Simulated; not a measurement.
The crystal is BAs (honeycomb monolayer).

The cell holds 2 atoms: 1 B and 1 As. Its edges and angles: a = 3.384 Å, b = 3.384 Å, c = 23.200 Å, α = 90.0°, β = 90.0°, γ = 120.0°. Vacuum lies along c.

```
B As
1.0
     3.38449    0.00000    0.00000
    -1.69225    2.93106    0.00000
     0.00000    0.00000   23.20000
B As
1 1
Direct
  0.33333 0.66667 0.49989
  0.66667 0.33333 0.50011
```

The structure was relaxed with PBE. The runs that relaxed it are not among those shown. PAW set soft_2, made with PBE.

Gaps computed with an electronic-structure code without a self-energy: PBE 0.74 eV, PBE+SOC 0.75 eV, HSE06 1.17 eV and PBE0 1.76 eV.

Question: What gap should G0W0 on PBE give (9×9×1 mesh, 602 empty bands, screening to 110 eV, default PAW files)?

About 1.33 eV: on its mesh the run moves the gap from 0.76 eV by +0.57 eV. Among the scalar-relativistic levels given, HSE06 is nearest (−0.16 eV). Bands and cutoff are finite, so the gap is not at the basis limit. The miss can reach some tenths of an eV and take either sign; the mesh is an error of its own. The mesh in the plane is coarse for a sheet; gap and any exciton binding can still move on denser ones. The many-body steps are scalar-relativistic: spin-orbit coupling is not in them.

Measured cost of this study's runs, whether or not they are used above (BAs, 2 atoms, cutoff 420 eV), all on 1 × NVIDIA H100 80GB HBM3 (shared by up to 6 runs) with 3 threads of AMD EPYC 7R13 (Zen 3), shared host:

| run | level | k-mesh | empty bands | screening cutoff | frequencies | wall time |
| --- | --- | --- | --- | --- | --- | --- |
| SCF and bands | PBE | 6×6×1 | – | – | – | 7.4 s |
| G0W0 | PBE | 9×9×1 | 602 | 110 eV | contour deformation | 55 s |
| SCF and bands | HSE06 | 6×6×1 | – | – | – | 18 s |
| SCF and bands | PBE, spin-orbit | 9×9×1 | – | – | – | 9.2 s |
| SCF and bands | PBE0 | 6×6×1 | – | – | – | 11 s |

[Paths, hosts, dates, memory and timing lines, banners, echoed tables and standing remarks are left out of the program output.]

[Logs are printed without paths, hosts, clocks, repeated set-up lines and the standing remarks that a program may print on its own settings, such as how far it seeks lower states.]

[Runs of the session that timed out or met a known fault of the program may be left out.]

[Cells called generated may have been cut or substituted from an entry of the Crystallography Open Database or the Materials Project.]

[Hosts, paths, dates, database ids (printed as entryN), source tags and the programs' standing remarks are cut or masked in the printed files.]
